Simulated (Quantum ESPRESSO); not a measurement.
# The (110) face of zinc-blende ZnS (10-atom slab): surface electronic structure, part 3 of 5

Aim: the bands that angle-resolved photoemission would see on the (110) face of zinc-blende ZnS (10-atom slab), and the vacuum level.

Quantum ESPRESSO 7.5; DFT, PBEsol, plane waves, ultrasoft GBRV pseudopotentials, scalar-relativistic.

So far, gap on the k-mesh (eV): step 3 (self-consistent run) 2.38.

## (5) Projected DOS and spectra

projwfc.x splits the states by atom and shell, which the spectra need, since each shell has its own cross section.

projwfc.in

```
&projwfc
  prefix = 'pes'
  outdir = './tmp'
  filpdos = 'pes'
  ngauss = 0
  degauss = 0.00882
  DeltaE = 0.05
  Emin = -28.68
  Emax = 13.32
/
```

Run with:

```console
> OMP_NUM_THREADS=1 mpirun -n 4 projwfc.x -in projwfc.in > projwfc.out
```

The program printed:

```text
[banner, memory and clock lines left out]
Program PROJWFC v.7.5 starts

          URL

     ./tmp/pes.save/

     IMPORTANT: XC functional enforced from input :
     Exchange-correlation= PBESOL
                           (   1   4  10   8   0   0   0)
     Any further DFT definition will be discarded
     Please, verify this is what you really want

     negative rho (up, down):  1.172E-03 0.000E+00

     Gaussian broadening (read from input): ngauss,degauss=   0    0.008820

     Calling projwave ....
     one sub-group per band group will be used

     linear algebra parallelized on   4 procs

  Problem Sizes
  natomwfc =           85
  nx       =           43
  nbnd     =           78
  nkstot   =           20
  npwx     =         3353
  nkb      =          180

     Atomic states used for projection
     (read from pseudopotential files):

     state #   1: atom   1 (S  ), wfc  1 (l=0 m= 1)
     state #   2: atom   1 (S  ), wfc  2 (l=1 m= 1)
     state #   3: atom   1 (S  ), wfc  2 (l=1 m= 2)
     state #   4: atom   1 (S  ), wfc  2 (l=1 m= 3)
     state #   5: atom   2 (Zn ), wfc  1 (l=0 m= 1)
     state #   6: atom   2 (Zn ), wfc  2 (l=1 m= 1)
     state #   7: atom   2 (Zn ), wfc  2 (l=1 m= 2)
     state #   8: atom   2 (Zn ), wfc  2 (l=1 m= 3)
     state #   9: atom   2 (Zn ), wfc  3 (l=2 m= 1)
     state #  10: atom   2 (Zn ), wfc  3 (l=2 m= 2)
     state #  11: atom   2 (Zn ), wfc  3 (l=2 m= 3)
     state #  12: atom   2 (Zn ), wfc  3 (l=2 m= 4)
     state #  13: atom   2 (Zn ), wfc  3 (l=2 m= 5)
     state #  14: atom   2 (Zn ), wfc  4 (l=0 m= 1)
     state #  15: atom   2 (Zn ), wfc  5 (l=1 m= 1)
     state #  16: atom   2 (Zn ), wfc  5 (l=1 m= 2)
     state #  17: atom   2 (Zn ), wfc  5 (l=1 m= 3)
     state #  18: atom   3 (Zn ), wfc  1 (l=0 m= 1)
     state #  19: atom   3 (Zn ), wfc  2 (l=1 m= 1)
     state #  20: atom   3 (Zn ), wfc  2 (l=1 m= 2)
[...]
state #  31: atom   4 (S  ), wfc  1 (l=0 m= 1)
     state #  32: atom   4 (S  ), wfc  2 (l=1 m= 1)
     state #  33: atom   4 (S  ), wfc  2 (l=1 m= 2)
     state #  34: atom   4 (S  ), wfc  2 (l=1 m= 3)
[...]
state #  48: atom   6 (S  ), wfc  1 (l=0 m= 1)
     state #  49: atom   6 (S  ), wfc  2 (l=1 m= 1)
     state #  50: atom   6 (S  ), wfc  2 (l=1 m= 2)
     state #  51: atom   6 (S  ), wfc  2 (l=1 m= 3)
[...]
state #  65: atom   8 (S  ), wfc  1 (l=0 m= 1)
     state #  66: atom   8 (S  ), wfc  2 (l=1 m= 1)
     state #  67: atom   8 (S  ), wfc  2 (l=1 m= 2)
     state #  68: atom   8 (S  ), wfc  2 (l=1 m= 3)
[...]
state #  74: atom   9 (Zn ), wfc  3 (l=2 m= 2)
     state #  75: atom   9 (Zn ), wfc  3 (l=2 m= 3)
     state #  76: atom   9 (Zn ), wfc  3 (l=2 m= 4)
     state #  77: atom   9 (Zn ), wfc  3 (l=2 m= 5)
     state #  78: atom   9 (Zn ), wfc  4 (l=0 m= 1)
     state #  79: atom   9 (Zn ), wfc  5 (l=1 m= 1)
     state #  80: atom   9 (Zn ), wfc  5 (l=1 m= 2)
     state #  81: atom   9 (Zn ), wfc  5 (l=1 m= 3)
     state #  82: atom  10 (S  ), wfc  1 (l=0 m= 1)
     state #  83: atom  10 (S  ), wfc  2 (l=1 m= 1)
     state #  84: atom  10 (S  ), wfc  2 (l=1 m= 2)
     state #  85: atom  10 (S  ), wfc  2 (l=1 m= 3)

 k =   0.0000000000  0.0000000000  0.0000000000
==== e(   1) =  -125.24228 eV ====
     psi = 0.497*[#   5]+0.497*[#  69]
    |psi|^2 = 1.000
==== e(   2) =  -125.24228 eV ====
     psi = 0.495*[#   5]+0.495*[#  69]+0.003*[#  45]
    |psi|^2 = 1.000
==== e(   3) =  -125.21260 eV ====
     psi = 0.991*[#  35]+0.002*[#  51]+0.001*[#  28]+0.001*[#  62]+0.001*[#  15]
          +0.001*[#  79]
    |psi|^2 = 1.000
==== e(   4) =  -125.09672 eV ====
     psi = 0.497*[#  18]+0.497*[#  52]
    |psi|^2 = 1.000
==== e(   5) =  -125.09672 eV ====
     psi = 0.495*[#  18]+0.495*[#  52]+0.003*[#  45]+0.001*[#  49]
    |psi|^2 = 1.000
==== e(   6) =   -79.65308 eV ====
     psi = 0.338*[#   6]+0.338*[#  70]+0.162*[#   8]+0.162*[#  72]
    |psi|^2 = 1.000
==== e(   7) =   -79.65308 eV ====
     psi = 0.338*[#   6]+0.338*[#  70]+0.162*[#   8]+0.162*[#  72]
    |psi|^2 = 1.000
==== e(   8) =   -79.55381 eV ====
     psi = 0.999*[#  36]
    |psi|^2 = 1.000
==== e(   9) =   -79.54167 eV ====
     psi = 0.338*[#   8]+0.338*[#  72]+0.162*[#   6]+0.162*[#  70]
    |psi|^2 = 1.000
==== e(  10) =   -79.54167 eV ====
     psi = 0.338*[#   8]+0.338*[#  72]+0.162*[#   6]+0.162*[#  70]
    |psi|^2 = 1.000
==== e(  11) =   -79.53712 eV ====
     psi = 0.999*[#  38]
    |psi|^2 = 1.000
==== e(  12) =   -79.53439 eV ====
     psi = 0.999*[#  37]
    |psi|^2 = 1.000
==== e(  13) =   -79.51692 eV ====
     psi = 0.499*[#   7]+0.499*[#  71]
    |psi|^2 = 1.000
==== e(  14) =   -79.51692 eV ====
     psi = 0.499*[#   7]+0.499*[#  71]
    |psi|^2 = 1.000
==== e(  15) =   -79.44318 eV ====
     psi = 0.500*[#  20]+0.500*[#  54]
    |psi|^2 = 1.000
==== e(  16) =   -79.44318 eV ====
     psi = 0.499*[#  20]+0.499*[#  54]
    |psi|^2 = 1.000
[...]
psi = 0.458*[#  21]+0.458*[#  55]+0.042*[#  19]+0.042*[#  53]
[...]
psi = 0.458*[#  21]+0.458*[#  55]+0.042*[#  19]+0.042*[#  53]
[...]
psi = 0.458*[#  19]+0.458*[#  53]+0.042*[#  21]+0.042*[#  55]
[...]
psi = 0.458*[#  19]+0.458*[#  53]+0.042*[#  21]+0.042*[#  55]
[...]
psi = 0.191*[#  48]+0.184*[#  31]+0.184*[#  65]+0.094*[#  44]+0.071*[#  27]
          +0.071*[#  61]+0.033*[#  14]+0.033*[#  78]+0.029*[#   1]+0.029*[#  82]
          +0.020*[#  15]+0.020*[#  79]+0.012*[#  28]+0.012*[#  62]+0.002*[#  11]
          +0.002*[#  75]
[...]
psi = 0.249*[#  31]+0.249*[#  65]+0.115*[#  45]+0.069*[#   1]+0.069*[#  82]
          +0.044*[#  27]+0.044*[#  61]+0.039*[#  14]+0.039*[#  78]+0.014*[#  28]
          +0.014*[#  62]+0.008*[#  41]+0.006*[#  15]+0.006*[#  79]+0.005*[#  11]
          +0.005*[#  30]+0.005*[#  64]+0.005*[#  75]+0.002*[#  22]+0.002*[#  56]
          +0.001*[#  49]+0.001*[#   2]+0.001*[#  83]
[...]
psi = 0.433*[#  48]+0.072*[#   1]+0.072*[#  82]+0.062*[#  31]+0.062*[#  65]
          +0.055*[#  28]+0.055*[#  62]+0.048*[#  47]+0.021*[#  14]+0.021*[#  78]
          +0.014*[#  44]+0.013*[#  39]+0.012*[#  30]+0.012*[#  64]+0.009*[#  24]
          +0.009*[#  58]+0.004*[#  42]+0.003*[#  22]+0.003*[#  56]+0.002*[#  11]
          +0.002*[#  75]+0.001*[#   9]+0.001*[#  15]+0.001*[#  73]+0.001*[#  79]

[...]
psi = 0.241*[#   1]+0.241*[#  82]+0.091*[#  31]+0.091*[#  65]+0.048*[#  48]
          +0.029*[#  30]+0.029*[#  64]+0.027*[#  17]+0.027*[#  81]+0.022*[#  47]
[...]
psi = 0.999*[#  36]
[...]
psi = 0.338*[#   8]+0.338*[#  72]+0.162*[#   6]+0.162*[#  70]
[...]
psi = 0.338*[#   8]+0.338*[#  72]+0.162*[#   6]+0.162*[#  70]
[...]
psi = 0.999*[#  38]
[...]
psi = 0.999*[#  37]
[...]
psi = 0.499*[#   7]+0.499*[#  71]
[...]
psi = 0.499*[#   7]+0.499*[#  71]
[...]
psi = 0.500*[#  20]+0.500*[#  54]
[...]
psi = 0.499*[#  20]+0.499*[#  54]
[...]
psi = 0.458*[#  21]+0.458*[#  55]+0.042*[#  19]+0.042*[#  53]
[...]
psi = 0.458*[#  21]+0.458*[#  55]+0.042*[#  19]+0.042*[#  53]
[...]
+0.002*[#  75]
[...]
+0.002*[#  15]+0.002*[#  79]+0.001*[#  25]+0.001*[#  59]
[...]
+0.001*[#  44]+0.002*[#  59]
[...]
+0.001*[#   4]+0.001*[#  85]
[...]
+0.001*[#  17]+0.001*[#  81]+0.002*[#  83]+0.002*[#  85]
[...]
+0.001*[#  80]
[...]
+0.001*[#  17]+0.001*[#  81]
[...]
+0.002*[#  28]+0.002*[#  47]+0.002*[#  62]
[...]
+0.002*[#  28]+0.002*[#  62]
[...]
+0.001*[#  78]
[...]
+0.001*[#  34]+0.001*[#  62]+0.001*[#  68]
[...]
+0.007*[#  84]+0.004*[#  23]+0.004*[#  57]
[...]
+0.004*[#  23]+0.004*[#  57]+0.003*[#   3]+0.003*[#  84]
[...]
+0.001*[#  61]
[...]
+0.001*[#  47]+0.001*[#  62]+0.001*[#  79]
[...]
+0.001*[#  12]+0.001*[#  76]+0.001*[#  45]
[...]
+0.041*[#  26]+0.041*[#  60]+0.026*[#  13]+0.026*[#  77]
[...]
+0.010*[#  10]+0.010*[#  74]+0.001*[#  50]
[...]
+0.001*[#  12]+0.001*[#  76]
[...]
+0.001*[#   9]+0.001*[#  73]
[...]
+0.001*[#  11]+0.001*[#  75]
[...]
k =   0.0000000000  0.2357021877  0.0000000000
[...]
psi = 0.999*[#  36]
[...]
psi = 0.999*[#  38]
[...]
psi = 0.999*[#  37]
[...]
psi = 0.499*[#   7]+0.499*[#  71]
[...]
psi = 0.499*[#   7]+0.499*[#  71]
[...]
psi = 0.500*[#  20]+0.500*[#  54]
[...]
psi = 0.499*[#  20]+0.499*[#  54]
[...]
k =   0.0000000000 -0.3535532815  0.0000000000
[...]
psi = 0.338*[#   6]+0.338*[#  70]+0.162*[#   8]+0.162*[#  72]
[...]
psi = 0.338*[#   6]+0.338*[#  70]+0.162*[#   8]+0.162*[#  72]
[...]
psi = 0.999*[#  36]
[...]
psi = 0.338*[#   8]+0.338*[#  72]+0.162*[#   6]+0.162*[#  70]
[...]
psi = 0.338*[#   8]+0.338*[#  72]+0.162*[#   6]+0.162*[#  70]
[...]
psi = 0.999*[#  38]
[...]
psi = 0.999*[#  37]
[...]
psi = 0.499*[#   7]+0.499*[#  71]
[...]
psi = 0.499*[#   7]+0.499*[#  71]
[...]
psi = 0.499*[#  20]+0.499*[#  54]
[...]
psi = 0.500*[#  20]+0.500*[#  54]
[...]
psi = 0.458*[#  21]+0.458*[#  55]+0.042*[#  19]+0.042*[#  53]
[...]
psi = 0.458*[#  21]+0.458*[#  55]+0.042*[#  19]+0.042*[#  53]
[...]
psi = 0.458*[#  19]+0.458*[#  53]+0.042*[#  21]+0.042*[#  55]
[...]
psi = 0.458*[#  19]+0.458*[#  53]+0.042*[#  21]+0.042*[#  55]
[...]
+0.004*[#  67]+0.002*[#  16]+0.002*[#  80]
[...]
+0.005*[#  57]+0.002*[#   3]+0.002*[#  84]
[...]
+0.001*[#  23]+0.001*[#  46]+0.001*[#  57]
[...]
[... cut ...]
.072*[#  57]+0.039*[#   3]+0.039*[#  84]+0.033*[#  26]
[...]
+0.001*[#  80]
[...]
+0.014*[#  73]
[...]
+0.002*[#  82]+0.001*[#  16]+0.001*[#  80]
[...]
+0.001*[#  79]
[...]
+0.002*[#   1]+0.002*[#  82]+0.002*[#  27]+0.002*[#  61]
[...]
+0.005*[#  67]+0.005*[#  80]+0.001*[#   4]+0.001*[#  85]
[...]
+0.001*[#  83]
[...]
+0.002*[#  80]
[...]
+0.002*[#  12]+0.002*[#  76]
[...]
+0.004*[#  57]+0.002*[#  32]+0.002*[#  42]+0.002*[#  66]
[...]
+0.005*[#  34]+0.005*[#  68]+0.001*[#  45]
[...]
+0.002*[#  80]
[...]
+0.004*[#  32]+0.004*[#  66]+0.002*[#  12]+0.002*[#  76]
[...]
+0.002*[#  13]+0.002*[#  77]+0.001*[#   2]+0.001*[#  83]
[...]
+0.001*[#  29]+0.001*[#  63]
[...]
+0.006*[#  56]+0.004*[#  43]
[...]
+0.002*[#  59]+0.002*[#  48]+0.001*[#  28]+0.001*[#  62]
[...]
+0.001*[#  64]+0.001*[#  67]
[...]
+0.002*[#  68]+0.001*[#  26]+0.001*[#  60]
[...]
+0.004*[#  79]+0.002*[#  35]+0.002*[#  23]+0.002*[#  57]
[...]
+0.002*[#  52]+0.002*[#   1]+0.002*[#  82]
[...]
+0.001*[#  23]+0.001*[#  57]+0.001*[#  69]
[...]
==== e(  72) =     4.53096 eV ====
     psi = 0.277*[#  44]+0.104*[#  50]+0.078*[#  14]+0.078*[#  78]+0.045*[#   3]
[...]
+0.002*[#  75]+0.001*[#  35]
    |psi|^2 = 0.928
==== e(  73) =     4.55307 eV ====
     psi = 0.247*[#  27]+0.247*[#  61]+0.073*[#  51]+0.045*[#   2]+0.045*[#  83]
[...]
+0.002*[#  52]
    |psi|^2 = 0.906
==== e(  74) =     5.13686 eV ====
     psi = 0.160*[#  28]+0.160*[#  62]+0.128*[#  16]+0.128*[#  80]+0.065*[#   1]
[...]
+0.001*[#  13]+0.001*[#  77]
    |psi|^2 = 0.836
==== e(  75) =     5.95933 eV ====
     psi = 0.129*[#  16]+0.129*[#  80]+0.104*[#  30]+0.104*[#  64]+0.055*[#  46]
[...]
+0.017*[#   2]+0.017*[#  83]+0.011*[#  27]+0.011*[#  61]+0.011*[#  51]
          +0.003*[#  28]+0.003*[#  62]+0.001*[#  18]+0.001*[#  52]
    |psi|^2 = 0.761
==== e(  76) =     6.00260 eV ====
     psi = 0.271*[#  45]+0.163*[#  15]+0.163*[#  79]+0.045*[#  29]+0.045*[#  63]
          +0.031*[#  14]+0.031*[#  78]+0.013*[#  31]+0.013*[#  65]+0.009*[#  32]
          +0.009*[#  66]+0.007*[#  17]+0.007*[#  81]+0.003*[#  34]+0.003*[#  68]
          +0.001*[#   5]+0.001*[#  69]
    |psi|^2 = 0.819
==== e(  77) =     6.45176 eV ====
     psi = 0.111*[#  30]+0.111*[#  64]+0.091*[#  16]+0.091*[#  80]+0.078*[#  33]
          +0.078*[#  67]+0.074*[#  46]+0.019*[#   1]+0.019*[#  82]+0.014*[#  51]
          +0.009*[#  28]+0.009*[#  62]+0.004*[#  48]+0.003*[#   4]+0.003*[#  85]
          +0.001*[#  27]+0.001*[#  61]
    |psi|^2 = 0.722
==== e(  78) =     6.82755 eV ====
     psi = 0.163*[#  47]+0.119*[#  29]+0.119*[#  63]+0.037*[#  31]+0.037*[#  65]
          +0.022*[#  14]+0.022*[#  78]+0.020*[#  34]+0.020*[#  68]+0.017*[#  44]
          +0.008*[#  17]+0.008*[#  81]+0.006*[#  32]+0.006*[#  66]+0.003*[#  50]
          +0.002*[#   3]+0.002*[#  84]+0.001*[#  35]+0.001*[#   5]+0.001*[#  69]

    |psi|^2 = 0.615

 k =  -0.5000000000  0.1178510938  0.0000000000
==== e(   1) =  -125.24227 eV ====
     psi = 0.496*[#   5]+0.496*[#  69]+0.002*[#   3]+0.002*[#  84]+0.001*[#  29]
          +0.001*[#  63]
    |psi|^2 = 1.000
```

Wall time 2.9 s (4 MPI ranks of Intel Xeon 6975P-C (Granite Rapids), shared host).

Numbers from this step:

* zero of energy: valence-band maximum
* gap from the DOS mesh: 2.385 eV
* share of occupied states in no projected shell: 0.0024 of the occupied states in the window

The DOS has structure finer than the step of the table below, so its rows give means over 1 eV, whole bins alone (the curve runs from -14.8 to 6.08 eV). Peaks (eV: height): total -11.6: 9.62, -5.9: 69.2, -1.1: 11.2, 4.5: 8.91; Zn 3d -5.9: 67.3; S 3p -6.3: 4.87, -2.2: 6.19, -1.1: 8.8, -0.6: 7.24; S 3s -12.0: 6.30, -11.6: 6.80, 3.9: 1.05; Zn 4p -11.6: 1.87, 3.8: 3.56, 4.4: 3.02, 5.1: 2.26.

The DOS by E, zero at the valence-band maximum; means over each step; values in states/eV/cell:

| E (eV) | total | Zn 3d | S 3p | S 3s | Zn 4p | Zn 4s |
| --- | --- | --- | --- | --- | --- | --- |
| -14 | 0 | 0 | 0 | 0 | 0 | 0 |
| -13 | 1.58 | 0.0326 | 0.00640 | 0.973 | 0.316 | 0.244 |
| -12 | 7.94 | 0.384 | 0.0410 | 5.49 | 1.58 | 0.431 |
| -11 | 0.483 | 0.0294 | 0.00299 | 0.345 | 0.0947 | 0.0103 |
| -10 | 0 | 0 | 0 | 0 | 0 | 0 |
| -9 | 0 | 0 | 0 | 0 | 0 | 0 |
| -8 | 0 | 0 | 0 | 0 | 0 | 0 |
| -7 | 1.67 | 1.39 | 0.215 | 0.00179 | 0.0165 | 0.0444 |
| -6 | 47.5 | 44.3 | 2.18 | 0.161 | 0.391 | 0.397 |
| -5 | 3.08 | 1.17 | 1.05 | 0.0910 | 0.235 | 0.515 |
| -4 | 5.08 | 0.855 | 2.46 | 0.191 | 0.350 | 1.20 |
| -3 | 4.18 | 0.430 | 2.50 | 0.174 | 0.639 | 0.423 |
| -2 | 7.57 | 0.510 | 5.34 | 0.133 | 1.23 | 0.310 |
| -1 | 8.88 | 0.571 | 7.10 | 0.0835 | 0.946 | 0.135 |
| 0 | 2.05 | 0.148 | 1.78 | 0.0119 | 0.0889 | 0.0111 |
| 1 | 0 | 0 | 0 | 0 | 0 | 0 |
| 2 | 0.0373 | 2.9e-4 | 0.00521 | 0.00896 | 0.00160 | 0.0206 |
| 3 | 1.27 | 0.0106 | 0.172 | 0.205 | 0.478 | 0.329 |
| 4 | 6.73 | 0.0420 | 1.12 | 0.659 | 2.60 | 1.73 |
| 5 | 6.25 | 0.0266 | 1.38 | 0.373 | 1.87 | 1.76 |

This run's widths, added to any smearing of the DOS itself: Gaussian 0.2 eV, Lorentzian 0.05 eV plus 0.05 an eV of depth. Table of intensity by binding energy, zero at the valence-band maximum; values in % of the maximum within 13 eV:

| binding energy (eV) | 21.2 eV | 40.8 eV | 1486.7 eV | 2984.3 eV | 8047.8 eV |
| --- | --- | --- | --- | --- | --- |
| -1 | 0.961 | 0.195 | 0.208 | 0.275 | 0.370 |
| 0 | 11.3 | 0.867 | 0.929 | 1.22 | 1.32 |
| 1 | 92.5 | 5.91 | 6.39 | 9.01 | 11.0 |
| 2 | 64.6 | 4.51 | 5.33 | 8.17 | 12.6 |
| 3 | 32.2 | 3.57 | 4.30 | 7.42 | 15.0 |
| 4 | 30.5 | 5.38 | 6.50 | 11.5 | 26.6 |
| 5 | 17.6 | 8.66 | 9.17 | 11.2 | 14.4 |
| 6 | 90.6 | 99.3 | 99.3 | 99.3 | 59.6 |
| 7 | 9.87 | 8.66 | 8.71 | 9.03 | 6.51 |
| 8 | 2.00 | 1.84 | 1.89 | 2.21 | 2.38 |
| 9 | 0.902 | 0.939 | 1.02 | 1.54 | 2.61 |
| 10 | 0.525 | 0.875 | 1.05 | 2.20 | 5.04 |
| 11 | - | 2.44 | 3.14 | 8.31 | 21.6 |
| 12 | - | 9.54 | 13.4 | 37.4 | 99.6 |
| 13 | - | 2.87 | 4.28 | 12.0 | 32.6 |
| 14 | - | 0.617 | 0.860 | 2.26 | 5.93 |

Maxima picked by a test of local sharpness, so broad peaks and shoulders can be missing; peaks within 0.45 eV of a curve's cut are left out. Valence peaks, by row:

| photon energy (eV) | binding energy (eV) | height (% of the maximum within 13 eV) | main shell | its share (%) |
| --- | --- | --- | --- | --- |
| 21.2 | 6.098 | 94.03 | Zn 3d | 69.92 |
| 21.2 | 4.398 | 38.4 | S 3p | 89.27 |
| 21.2 | 2.198 | 68.67 | S 3p | 95.64 |
| 21.2 | 1.148 | 100 | S 3p | 97.11 |
| 21.2 | 0.6482 | 84.22 | S 3p | 97.92 |
| 40.8 | 11.85 | 9.812 | S 3s | 88.92 |
| 40.8 | 5.998 | 100 | Zn 3d | 98.57 |
| 40.8 | 2.248 | 5.074 | S 3p | 53.06 |
| 40.8 | 1.148 | 6.434 | S 3p | 66.08 |
| 1487 | 11.95 | 13.48 | S 3s | 88.85 |
| 1487 | 5.998 | 100 | Zn 3d | 98.03 |
| 1487 | 4.498 | 8.857 | Zn 3d | 56.07 |
| 1487 | 2.248 | 6.069 | S 3p | 48.84 |
| 1487 | 1.148 | 7.038 | S 3p | 62.57 |
| 2984 | 11.95 | 37.54 | S 3s | 92.31 |
| 2984 | 5.998 | 100 | Zn 3d | 95.67 |
| 2984 | 4.448 | 14.99 | Zn 4s | 41.28 |
| 2984 | 2.298 | 9.881 | S 3p | 38.56 |
| 2984 | 1.198 | 10.12 | S 3p | 57.04 |
| 8048 | 11.95 | 100 | S 3s | 93.04 |
| 8048 | 5.998 | 59.93 | Zn 3d | 82.06 |
| 8048 | 4.398 | 33.25 | Zn 4s | 72.45 |
| 8048 | 2.348 | 17.49 | Zn 4s | 44.67 |
| 8048 | 1.548 | 13.33 | Zn 4s | 34.42 |

Shapes are the site's partial DOS without matrix elements, which overweights lines from ligand s bands. Table of intensity by emission energy less the core level's binding energy, zero at the valence-band maximum; read off at these points; values in % of the unpolarised maximum:

| emission energy less the core level's binding energy (eV) | S K-beta | S K-beta, E along x | S K-beta, E along y | S K-beta, E along z | S L2,3 | Zn L-alpha |
| --- | --- | --- | --- | --- | --- | --- |
| -14.50 | 0.372 | 0.376 | 0.369 | 0.372 | 3.41 | 0.456 |
| -14.00 | 0.422 | 0.423 | 0.416 | 0.427 | 5.67 | 0.537 |
| -13.50 | 0.495 | 0.489 | 0.484 | 0.513 | 11.6 | 0.660 |
| -13.00 | 0.613 | 0.589 | 0.589 | 0.660 | 30.7 | 0.871 |
| -12.50 | 0.779 | 0.715 | 0.737 | 0.884 | 70.4 | 1.21 |
| -12.00 | 0.946 | 0.801 | 0.872 | 1.16 | 99.5 | 1.53 |
| -11.50 | 0.985 | 0.840 | 0.893 | 1.22 | 71.1 | 1.56 |
| -11.00 | 0.937 | 0.895 | 0.894 | 1.02 | 21.7 | 1.47 |
| -10.50 | 0.993 | 1.01 | 0.984 | 0.982 | 8.79 | 1.58 |
| -10.00 | 1.14 | 1.20 | 1.15 | 1.07 | 4.78 | 1.89 |
| -9.50 | 1.37 | 1.46 | 1.39 | 1.25 | 3.03 | 2.42 |
| -9.00 | 1.71 | 1.86 | 1.76 | 1.53 | 2.11 | 3.25 |
| -8.50 | 2.26 | 2.48 | 2.34 | 1.96 | 1.57 | 4.66 |
| -8.00 | 3.22 | 3.58 | 3.37 | 2.71 | 1.24 | 7.26 |
| -7.50 | 5.22 | 5.89 | 5.56 | 4.22 | 1.04 | 12.8 |
| -7.00 | 10.6 | 12.2 | 11.6 | 8.11 | 0.993 | 27.7 |
| -6.50 | 24.0 | 27.8 | 25.8 | 18.5 | 1.44 | 67.1 |
| -6.22 | 28.3 | 32.3 | 29.4 | 23.3 | 2.16 | 92.6 |
| -6.00 | 25.8 | 29.0 | 26.2 | 22.1 | 3.41 | 99.6 |
| -5.50 | 17.8 | 20.4 | 17.9 | 15.1 | 5.45 | 63.1 |
| -5.00 | 22.5 | 25.9 | 23.2 | 18.3 | 2.38 | 26.5 |
| -4.50 | 35.6 | 39.3 | 36.4 | 31.1 | 4.87 | 14.3 |
| -4.00 | 37.0 | 42.6 | 33.7 | 34.6 | 4.34 | 9.22 |
| -3.50 | 36.1 | 39.2 | 33.6 | 35.4 | 5.16 | 6.34 |
| -3.00 | 46.0 | 48.4 | 46.1 | 43.6 | 4.66 | 4.83 |
| -2.50 | 65.8 | 71.1 | 62.1 | 64.1 | 5.09 | 4.14 |
| -2.00 | 79.4 | 81.7 | 75.4 | 81.3 | 2.92 | 3.58 |
| -1.50 | 93.5 | 86.6 | 93.4 | 100 | 3.07 | 3.30 |
| -1.32 | 98.3 | 87.3 | 99.5 | 108 | 2.74 | 3.23 |
| -1.12 | 99.8 | 84.2 | 103 | 112 | 2.74 | 3.11 |
| -1.00 | 98.0 | 80.7 | 102 | 112 | 2.38 | 3.00 |
| -0.50 | 77.9 | 56.3 | 80.1 | 97.3 | 1.72 | 2.38 |
| 0.00 | 33.8 | 26.5 | 35.0 | 39.8 | 0.311 | 1.47 |
| 0.50 | 12.5 | 10.4 | 12.8 | 14.4 | 0.186 | 0.947 |
| 1.00 | 6.71 | 5.68 | 6.82 | 7.63 | 0.156 | 0.732 |

(Continued in part 4 of 5.)

[Logs are printed without paths, hosts, clocks, repeated set-up lines and the standing remarks that a program may print on its own settings, such as how far it seeks lower states.]

[Hosts, paths, dates, database ids (printed as entryN), source tags and the programs' standing remarks are cut or masked in the printed files.]

[Maps of the electrostatic potential energy from the unnamed code leave out the sawtooth potential of an applied field or a dipole correction, so their vacuum need not be flat; work functions include it.]
